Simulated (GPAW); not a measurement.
# Al K-edge XANES of Al2Pd (Fm-3m)

Aim: the near-edge shape at the Al K edge of Al2Pd (Fm-3m), and what the core hole does to it.

Program: GPAW 26.7.0. Level of theory: X-ray absorption from dipole matrix elements to empty bands, plane-wave PAW LDA. Results are calculated unless marked as measured.

## (1) The structure

It takes space group Fm-3m (No. 225, cubic). The conventional cell has a = 5.899 Å, b = 5.899 Å, c = 5.899 Å, α = 90.00°, β = 90.00°, γ = 90.00°. Pd has 8 Al at 2.55 Å nearest. Al has 4 Pd at 2.55 Å nearest. Farther neighbours are not listed.

Coordinates:

```cif
data_structure
_symmetry_space_group_name_H-M 'Fm-3m'
_symmetry_Int_Tables_number 225
_cell_length_a 5.8991
_cell_length_b 5.8991
_cell_length_c 5.8991
_cell_angle_alpha 90.000
_cell_angle_beta 90.000
_cell_angle_gamma 90.000
_cell_volume 205.28
loop_
_atom_site_label
_atom_site_type_symbol
_atom_site_symmetry_multiplicity
_atom_site_Wyckoff_symbol
_atom_site_fract_x
_atom_site_fract_y
_atom_site_fract_z
_atom_site_occupancy
Pd1 Pd 4 a 0.00000 0.00000 0.00000 1
Al1 Al 8 c 0.25000 0.25000 0.75000 1
```

## (2) Ground state of the crystal

The ground state comes first: it tells whether the system has a gap, which decides how the excited electron is treated.

The input, scf.py:

```python
import numpy as np
from ase import Atoms
from ase.parallel import parprint, paropen
from gpaw import GPAW, PW, FermiDirac, Mixer, MixerDif, setup_paths
from gpaw.test import gen
setup_paths.insert(0, '.')
gen('Al', name='nch1s', xcname='LDA', corehole=(1, 0, 0), write_xml=True)
from gpaw.mpi import world
world.barrier()

atoms = Atoms('PdAl2',
    cell=[[0, 2.94953557, 2.94953557],
     [2.94953557, 0, 2.94953557],
     [2.94953557, 2.94953557, 0]],
    scaled_positions=[[0, 0, 0],
     [0.75, 0.75, 0.75],
     [0.25, 0.25, 0.25]],
    pbc=True)
atoms.calc = calc = GPAW(legacy_gpaw=True, mode=PW(430), xc='LDA', setups={1: 'nch1s'},
    kpts={'size': (7, 7, 7), 'gamma': True}, occupations=FermiDirac(0.05),
    charge=0, mixer=Mixer(0.1, 5, 50), maxiter=150,
    convergence={'density': 0.0001}, txt='scf.txt')
energy = atoms.get_potential_energy() + calc.get_reference_energy()
ef = calc.get_fermi_level()
out = dict(energy=energy, fermi=ef, forces=atoms.get_forces().tolist())
parprint(f'all-electron energy {energy:.4f} eV, Fermi level {ef:.4f} eV')
ev = np.array([[calc.get_eigenvalues(k, s) for k in range(len(calc.get_ibz_k_points()))] for s in range(calc.get_number_of_spins())])
out['homo'], out['lumo'], out['counts'] = ev[ev < ef].max(), ev[ev > ef].min(), sorted(set((ev < ef).sum((0, 2)).tolist()))
out['filled'] = (ev[:, 0] < ef).sum(1).tolist()
import json
with paropen('out.json', 'w') as f:
    json.dump(out, f)
```

Launch:

```bash
$ OMP_NUM_THREADS=1 mpirun -n 2 gpaw python scf.py
```

Numbers of over 12 decimals in the logs are rounded to 6 here.

Output:

```text
Input parameters:
  convergence: {density: 0.0001}
  kpts: {gamma: True,
         size: (7, 7, 7)}
  maxiter: 150
  mixer: {backend: pulay,
          beta: 0.1,
          method: separate,
          nmaxold: 5,
          weight: 50}
  mode: {ecut: 430.0,
         name: pw}
  occupations: {fixmagmom: False,
                name: fermi-dirac,
                width: 0.05}
  setups: {1: nch1s}

Initialize ...

[... PAW data sets ...]

Reference energy: -150254.920719  # eV

Spin-paired calculation

[... convergence settings ...]
Symmetries present (total): 24
  [... symmetry matrices ...]

343 k-points: 7 x 7 x 7 Monkhorst-Pack grid
20 k-points in the irreducible part of the Brillouin zone
       k-points in crystal coordinates                weights
   0:     0.00000000    0.00000000    0.00000000          1/343
   1:     0.14285714    0.14285714    0.00000000          6/343
   2:     0.14285714    0.14285714    0.14285714          8/343
   3:     0.28571429    0.14285714    0.14285714         12/343
   4:     0.28571429    0.28571429    0.00000000          6/343
   5:     0.28571429    0.28571429    0.14285714         24/343
   6:     0.28571429    0.28571429    0.28571429          8/343
   7:     0.42857143   -0.28571429   -0.28571429         12/343
   8:     0.42857143    0.28571429   -0.42857143         48/343
   9:     0.42857143    0.28571429   -0.28571429         24/343
          ...
  19:     0.42857143    0.42857143    0.42857143          8/343

Wave functions: Plane wave expansion
  Cutoff energy: 430.000 eV
  Number of coefficients (min, max): 1010, 1051
  Pulay-stress correction: 0.000000 eV/Ang^3 (de/decut=0.000000)
  Using FFTW library
  Wavefunction extrapolation:
    Improved wavefunction reuse through dual PAW basis

Occupation numbers: Fermi-Dirac:
  width: 0.0500  # eV

Eigensolver
   Davidson(niter=2)

Densities:
  Coarse grid: 20*20*20 grid
  Fine grid: 40*40*40 grid
  Total Charge: 0.000000

Density mixing:
  Method: separate
  Backend: pulay
  Linear mixing parameter: 0.1
  old densities: 5
  Width of damping distribution: 1.1
  Damping of long wavelength oscillations: 50

[... Hamiltonian set-up ...]
Number of atoms: 3
Number of atomic orbitals: 20
Number of bands in calculation: 18
Number of valence electrons: 22
Bands to converge: occupied

... initialized

Initializing position-dependent things.

Density initialized from atomic densities
Creating initial wave functions:
  18 bands from LCAO basis set

                     Al

            Al

       Pd

Atomic positions and initial magnetic moments

Positions:
   0 Pd     0.000000    0.000000    0.000000    ( 0.0000,  0.0000,  0.0000)
   1 Al     4.424303    4.424303    4.424303    ( 0.0000,  0.0000,  0.0000)
   2 Al     1.474768    1.474768    1.474768    ( 0.0000,  0.0000,  0.0000)

Unit cell:
           periodic     x           y           z      points  spacing
  1. axis:    yes    0.000000    2.949536    2.949536    20     0.1703
  2. axis:    yes    2.949536    0.000000    2.949536    20     0.1703
  3. axis:    yes    2.949536    2.949536    0.000000    20     0.1703

  Lengths:   4.171273   4.171273   4.171273
  Angles:   60.000000  60.000000  60.000000

Effective grid spacing dv^(1/3) = 0.1858

iter:   1   -18.898354
iter:   2   -16.548291   -1.15  -0.99
iter:   3   -15.578615   -0.56  -1.13
iter:   4   -15.529608   -2.37  -1.37
iter:   5   -15.484339   -2.64  -1.49
iter:   6   -15.482497   -2.01  -2.02
iter:   7   -15.479482c  -3.60  -2.34
iter:   8   -15.468589   -2.91  -2.33
iter:   9   -15.468758c  -4.44  -3.16
iter:  10   -15.468726c  -3.89  -3.09
iter:  11   -15.468618c  -5.36  -3.29
iter:  12   -15.468750c  -5.13  -3.30
iter:  13   -15.468865c  -5.30  -3.25
iter:  14   -15.468638c  -4.67  -3.11
iter:  15   -15.468711c  -5.18  -3.66
iter:  16   -15.468615c  -4.74  -3.27
iter:  17   -15.468587c  -6.19  -3.84
iter:  18   -15.468583c  -6.38  -3.89
iter:  19   -15.468583c  -7.20  -4.48c
iter:  20   -15.468583c  -7.62c -4.53c

Converged after 20 iterations.

Dipole moment: (0.000000, 0.000000, 0.000000) |e|*Ang

Energy contributions relative to reference atoms: (reference = -150254.920719)

Kinetic:         +3.506559
Potential:       -5.815196
External:        +0.000000
XC:             -13.084781
Entropy (-ST):   -0.021126
Local:           -0.064602
SIC:             +0.000000
--------------------------
Free energy:    -15.479146
Extrapolated:   -15.468583

Showing only first 2 kpts
 Kpt  Band  Eigenvalues  Occupancy
  0     9      9.83063    0.00000
  0    10     10.83215    0.00000
  0    11     10.83215    0.00000
  0    12     10.83215    0.00000

  1     9      8.72641    0.00000
  1    10      8.72641    0.00000
  1    11      9.42381    0.00000
  1    12      9.55447    0.00000

Fermi level: 6.73451

No gap
No difference between direct/indirect transitions

Forces in eV/Ang:
  0 Pd   -0.00000   -0.00000   -0.00000
  1 Al   -0.00000    0.00000    0.00000
  2 Al    0.00000    0.00000   -0.00000
Scalar-relativistic atomic LDA calculation for Al (Aluminium, Z=13)
Core hole in 1s state (1s occupation: 2.0)
450 radial gridpoints.
|------------------------------------------------|
|------------------------------------------------|
[... the atom generator's iteration count ...]

Energy contributions:
-------------------------
Kinetic:     +241.907748
XC:           -17.475820
Potential:   -466.184455
-------------------------
Total:       -241.752526

state      eigenvalue         ekin         rmax
-----------------------------------------------
1s^2.0 :   -55.275624    79.068605        0.079
2s^2.0 :    -3.950529    10.716381        0.498
2p^6.0 :    -2.562254     9.904148        0.428
3s^2.0 :    -0.287726     1.129441        2.062
3p^1.0 :    -0.102289     0.654006        2.636
-----------------------------------------------
(units: Bohr and Hartree)

Generating PAW setup
Kinetic energy of the core from tauc = 239.438228
Cutoffs:
rc(s)=2.050
rc(p)=2.050
rc(d)=2.050
rc(vbar)=1.845
rc(comp)=2.050
rc(nct)=2.050

Kinetic energy of the core states: 238.994859
Charge: 0.0
Core electrons: 10.0
Valence electrons: 3.0
Pseudo-core charge: 0.393537
Shape function alpha=2.380
Pseudo-electron charge 3.499916
state    eigenvalue         norm
--------------------------------
3s(2) :    -0.287726     1.053448
*s    :     0.712274
3p(1) :    -0.102289     0.999482
*p    :     0.897711
*d    :     0.000000
--------------------------------

Diagonalizing with gridspacing h=0.050

state   all-electron     PAW
-------------------------------
3s:      -0.287726    -0.287811
3p:      -0.102289    -0.102345
*d:                    0.027274
*f:                    0.064816
-------------------------------
all-electron energy -150270.3893 eV, Fermi level 6.7345 eV
```

The job ended after 11 s (2 MPI ranks of Arm Neoverse N1, shared host; peak memory 0.18 GiB).

The mesh shows no gap, so the system is treated as a metal and the core electron is put at the Fermi level (neutral cell).

## (3) Spectrum without a core hole, Al atom 2

This cheap baseline ignores the attraction of the hole: it shows the absorber's empty states as they are in the ground state. The data set with a hole of occupation 0 only carries the core orbital.

The absorber has 4 Pd at 2.55 Å and 6 Al at 2.95 Å (10-fold, site symmetry -43m).

The input, xas.py:

```python
import numpy as np
from ase import Atoms
from ase.parallel import parprint, paropen
from gpaw import GPAW, PW, FermiDirac, Mixer, MixerDif, setup_paths
from gpaw.test import gen
setup_paths.insert(0, '.')
gen('Al', name='nch1s', xcname='LDA', corehole=(1, 0, 0), write_xml=True)
from gpaw.mpi import world
world.barrier()

atoms = Atoms('PdAl2',
    cell=[[0, 2.94953557, 2.94953557],
     [2.94953557, 0, 2.94953557],
     [2.94953557, 2.94953557, 0]],
    scaled_positions=[[0, 0, 0],
     [0.75, 0.75, 0.75],
     [0.25, 0.25, 0.25]],
    pbc=True)
atoms.calc = calc = GPAW(legacy_gpaw=True, mode=PW(430), xc='LDA', setups={1: 'nch1s'},
    kpts={'size': (10, 10, 10), 'gamma': True}, occupations=FermiDirac(0.1),
    charge=0, mixer=Mixer(0.1, 5, 50), maxiter=150,
    convergence={'density': 0.0001}, txt='scf.txt')
energy = atoms.get_potential_energy() + calc.get_reference_energy()
ef = calc.get_fermi_level()
out = dict(energy=energy, fermi=ef, forces=atoms.get_forces().tolist())
parprint(f'all-electron energy {energy:.4f} eV, Fermi level {ef:.4f} eV')
ev = np.array([[calc.get_eigenvalues(k, s) for k in range(len(calc.get_ibz_k_points()))] for s in range(calc.get_number_of_spins())])
out['homo'], out['lumo'], out['counts'] = ev[ev < ef].max(), ev[ev > ef].min(), sorted(set((ev < ef).sum((0, 2)).tolist()))
out['filled'] = (ev[:, 0] < ef).sum(1).tolist()

from ase.units import Ha
from gpaw.xas import dipole_matrix_elements
nb = int(calc.get_number_of_electrons() / 2) + 39
top = nb
nscf = calc.fixed_density(kpts={'size': (9, 9, 9), 'gamma': True},
    convergence={'eigenstates': 1.0}, txt='nscf.txt')
nscf.diagonalize_full_hamiltonian(nbands=nb)
cell = atoms.cell.array
ops = [cell.T @ U.T @ np.linalg.inv(cell.T) for U in nscf.wfs.kd.symmetry.op_scc]
E = np.arange(-25, 34, 0.1)
fwhm = np.interp(E, [4, 25], [0.9, 3.5])
Y, X, zero, highest = 0, 0, 1e9, 1e9
for spin in range(nscf.get_number_of_spins()):
    wfs = nscf.wfs
    A = dipole_matrix_elements(wfs.setups[1])
    eps = np.zeros((wfs.kd.nibzkpts, nb))
    d = np.zeros((3, A.shape[1], wfs.kd.nibzkpts, nb), complex)
    for kpt in wfs.kpt_u:
        if kpt.s == spin and 1 in kpt.P_ani:
            eps[kpt.k] = kpt.eps_n * Ha
            d[:, :, kpt.k] = (kpt.weight * wfs.nspins / 2) ** 0.5 * np.inner(A, kpt.P_ani[1])
    world.sum(eps)
    world.sum(d)
    T = np.einsum('amkn,bmkn->abkn', d, d.conj()).real
    T = sum(np.einsum('ai,ijkn,bj->abkn', R, T, R) for R in ops) / len(ops)
    empty = eps > ef
    zero, highest = min(zero, eps[empty].min()), min(highest, eps[:, top - 1].min())
    lines = [(eps, T, empty)] if spin == 0 else lines + [(eps, T, empty)]
for eps, T, empty in lines:
    f = np.einsum('aakn->akn', T).reshape(3, -1)
    x = eps.ravel() - zero
    w = np.interp(x, E, fwhm) / 2.35482
    g = np.exp(-0.5 * ((E[:, None] - x) / w) ** 2) / (w * (2 * np.pi) ** 0.5)
    Y = Y + (f * empty.ravel()) @ g.T
    X = X + (f * ~empty.ravel()) @ g.T
out.update(E=E.round(2).tolist(), xas=Y.tolist(), xes=X.tolist(), zero=zero, valid=highest - zero, nk=len(eps), nb=nb)
for i in range(0, len(E), 10):
    parprint(f'{E[i]:7.2f}', *(f'{v:10.3e}' for v in Y[:, i]))
import json
with paropen('out.json', 'w') as f:
    json.dump(out, f)
```

Launch:

```bash
$ OMP_NUM_THREADS=1 mpirun -n 2 gpaw python xas.py
```

Output:

```text
Input parameters:
  convergence: {density: 0.0001}
  kpts: {gamma: True,
         size: (10, 10, 10)}
  maxiter: 150
  mixer: {backend: pulay,
          beta: 0.1,
          method: separate,
          nmaxold: 5,
          weight: 50}
  mode: {ecut: 430.0,
         name: pw}
  occupations: {fixmagmom: False,
                name: fermi-dirac,
                width: 0.1}
  setups: {1: nch1s}

Initialize ...

[...]
*p    :     0.897711
*d    :     0.000000
--------------------------------

Diagonalizing with gridspacing h=0.050

state   all-electron     PAW
-------------------------------
3s:      -0.287726    -0.287811
3p:      -0.102289    -0.102345
*d:                    0.027274
*f:                    0.064816
-------------------------------
all-electron energy -150270.4186 eV, Fermi level 6.7756 eV
[...]
32.00  7.957e-06  7.957e-06  7.957e-06
  33.00  8.143e-06  8.143e-06  8.143e-06
[key lines of the parts left out:]
Converged after 22 iterations.
Dipole moment: (0.000000, 0.000000, 0.000000) |e|*Ang
Free energy:    -15.515606
Fermi level: 6.77558
```

It took 98 s on 2 MPI ranks; peak memory 0.34 GiB.

The Al K spectrum, Al atom 2, no core hole (energy from the lowest empty level; intensity scaled to a mean of 1 over the first 20 eV):

```csv
E (eV),intensity
-2.0,0.00
-1.0,0.00
0.0,0.38
1.0,0.60
2.0,0.29
3.0,0.46
4.0,0.56
5.0,1.20
6.0,1.28
7.0,1.41
8.0,1.30
9.0,1.27
10.0,1.32
11.0,1.04
12.0,0.94
13.0,1.08
14.0,1.16
15.0,1.15
16.0,1.13
17.0,1.08
18.0,1.03
19.0,0.94
20.0,0.81
21.0,0.72
22.0,0.66
23.0,0.58
24.0,0.51
25.0,0.49
26.0,0.54
27.0,0.67
28.0,0.82
29.0,0.94
30.0,1.01
31.0,1.01
32.0,1.00
```

Main maxima below 24 eV (height): 0.6 eV (0.67), 3.5 eV (0.62), 6.7 eV (1.42), 9.7 eV (1.35) and 14.0 eV (1.16). A K edge sees empty p states on the absorber.

The same matrix elements for filled bands give the Al K emission of Al atom 2 (ground-state approximation; energy from the lowest empty level, largest value 1):

```csv
E (eV),emission
-24.00,0.00
-23.25,0.00
-22.50,0.00
-21.75,0.00
-21.00,0.00
-20.25,0.00
-19.50,0.00
-18.75,0.00
-18.00,0.00
-17.25,0.00
-16.50,0.00
-15.75,0.00
-15.00,0.00
-14.25,0.00
-13.50,0.00
-12.75,0.00
-12.00,0.00
-11.25,0.00
-10.50,0.00
-9.75,0.00
-9.00,0.01
-8.25,0.05
-7.50,0.10
-6.75,0.13
-6.00,0.21
-5.25,0.51
-4.50,0.99
-3.75,0.64
-3.00,0.43
-2.25,0.46
-1.50,0.68
-0.75,0.93
0.00,0.43
0.75,0.02
1.50,0.00
2.25,0.00
3.00,0.00
```

Emission maxima: -4.6 eV (1.00) and -0.8 eV (0.93).

## (4) Reference energy of the supercell

The photon energy needs a difference of total energies, so the cell and mesh of the coming hole run are first run without a hole.

Changes to scf.py since step 2:

```diff
@@ -10,12 +10,21 @@
 
-atoms = Atoms('PdAl2',
-    cell=[[0, 2.94953557, 2.94953557],
-     [2.94953557, 0, 2.94953557],
-     [2.94953557, 2.94953557, 0]],
+atoms = Atoms('Pd4Al8',
+    cell=[[0, 0, 5.89907114],
+     [5.89907114, 0, 0],
+     [0, 5.89907114, 0]],
     scaled_positions=[[0, 0, 0],
+     [0, 0.5, 0.5],
+     [0.5, 0.5, 0],
+     [0.5, 0, 0.5],
      [0.75, 0.75, 0.75],
-     [0.25, 0.25, 0.25]],
+     [0.75, 0.25, 0.25],
+     [0.25, 0.25, 0.75],
+     [0.25, 0.75, 0.25],
+     [0.25, 0.25, 0.25],
+     [0.25, 0.75, 0.75],
+     [0.75, 0.75, 0.25],
+     [0.75, 0.25, 0.75]],
     pbc=True)
-atoms.calc = calc = GPAW(legacy_gpaw=True, mode=PW(430), xc='LDA', setups={1: 'nch1s'},
-    kpts={'size': (7, 7, 7), 'gamma': True}, occupations=FermiDirac(0.05),
+atoms.calc = calc = GPAW(legacy_gpaw=True, mode=PW(430), xc='LDA', setups={4: 'nch1s'},
+    kpts={'size': (4, 4, 4), 'gamma': True}, occupations=FermiDirac(0.1),
     charge=0, mixer=Mixer(0.1, 5, 50), maxiter=150,
```

Launch:

```bash
$ OMP_NUM_THREADS=1 mpirun -n 2 gpaw python scf.py
```

Output:

```text
Input parameters:
  convergence: {density: 0.0001}
  kpts: {gamma: True,
         size: (4, 4, 4)}
  maxiter: 150
  mixer: {backend: pulay,
          beta: 0.1,
          method: separate,
          nmaxold: 5,
          weight: 50}
  mode: {ecut: 430.0,
         name: pw}
  occupations: {fixmagmom: False,
                name: fermi-dirac,
                width: 0.1}
  setups: {4: nch1s}

Initialize ...

[...]
3s(2) :    -0.287726     1.053448
*s    :     0.712274
3p(1) :    -0.102289     0.999482
*p    :     0.897711
*d    :     0.000000
--------------------------------

Diagonalizing with gridspacing h=0.050

state   all-electron     PAW
-------------------------------
3s:      -0.287726    -0.287811
3p:      -0.102289    -0.102345
*d:                    0.027274
*f:                    0.064816
-------------------------------
all-electron energy -601081.7020 eV, Fermi level 6.6988 eV
[key lines of the parts left out:]
Converged after 21 iterations.
Dipole moment: (-0.000002, -0.000002, -0.000002) |e|*Ang
Free energy:    -62.099447
Fermi level: 6.69875
```

Run time: 98 s. Hardware: 2 MPI ranks; peak memory 0.28 GiB.

Reference energy: -601081.702 eV with the cores included.

(Part 1 of 2 ends here.)

[Banner, clock and machine lines of the logs are left out without a mark of their own.]

[Logs are printed without paths, hosts, clocks, repeated set-up lines and the standing remarks that a program may print on its own settings, such as how far it seeks lower states.]

[Hosts, paths, dates, database ids (printed as entryN), source tags and the programs' standing remarks are cut or masked in the printed files.]

[Lists of maxima count a maximum above −3 eV only where it reaches 4 % of the highest in the window and stands out from its surroundings by 2 % of it (1.5 % where it reaches 55 %); shoulders and weaker maxima are passed over, and of the rest the first, up to two pre-edge ones and the few strongest are named.]
